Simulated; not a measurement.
**The stack of 2H-WSSe under 1T-HfO2, shifted by two thirds of the diagonal under a gate**

The cell holds 6 atoms: 1 Se, 1 W, 1 S, 2 O and 1 Hf. Its edges and angles: a = 3.195 Å, b = 3.195 Å, c = 47.469 Å, α = 90.0°, β = 90.0°, γ = 120.0°. Regions: layer 1: 2H-WSSe, 3 atoms (1 Se, 1 W and 1 S); layer 2: 1T-HfO2, 3 atoms (2 O and 1 Hf). Vacuum lies along c.

```xyz
6
Lattice="3.1955 0.0000 0.0000 -1.5977 2.7674 0.0000 0.0000 0.0000 47.4687" Properties=species:S:1:pos:R:3
Se    0.0000    1.8449   19.5500
W     0.0000    0.0000   21.2571
S     0.0000    1.8449   22.7894
O     0.0000    1.8449   25.9716
Hf    1.5977    0.9225   26.9428
O     0.0000    0.0000   27.9187
```

```yaml
method: plane-wave DFT, PBEsol-D3(BJ), built-in PAW (and 1 further level or step)
program: unnamed code
settings_of_one_run: cutoff 420 eV, 54×54×1 k-mesh, Fermi-Dirac occupations, smearing width 0.02585 eV, 2 layers, stack of 2H-WSSe under 1T-HfO2, shifted by two thirds of the diagonal, gates one, above, added electrons 0, PAW set soft 2, distance from the layer to a gate 4 Å
cost: 11 runs, 59 min in all on 4 threads of Intel Xeon Platinum 8259CL at 2.50GHz (Skylake/Cascade Lake), shared host (the runs of this entry)
notes: The program’s warnings: xc potential rough in thin density. Spin-orbit coupling is left out, which matters for the bands of elements this heavy.
gap_with_uncharged_gates: 1.82 eV
gate_voltage_at_6x1e13_holes_per_cm2: -6.38 V
gate_voltage_at_11x1e13_electrons_per_cm2: +8.38 V
total_capacitance_near_9x1e13_electrons_per_cm2: 2.64 µF/cm²
```

Putting 11×10¹³ electrons per cm² on the layer takes +8.38 V on the gate; how far the Fermi level moves against the bands is taken for single layers without spin and with an even electron count alone. Between the first holes and the first electrons the voltage runs over 4.60 V: the drop across the plates for that charge, plus the way of the Fermi level through the region of the 1.82 eV gap. The zero of the voltage lies where the smearing puts the uncharged Fermi level.

[Logs are printed without paths, hosts, clocks, repeated set-up lines and the standing remarks that a program may print on its own settings, such as how far it seeks lower states.]

[Hosts, paths, dates, database ids (printed as entryN), source tags and the programs' standing remarks are cut or masked in the printed files.]

[Maps of the electrostatic potential energy from the program leave out the sawtooth potential of an applied field or a dipole correction, so their vacuum need not be flat; planar profiles and work functions include it.]
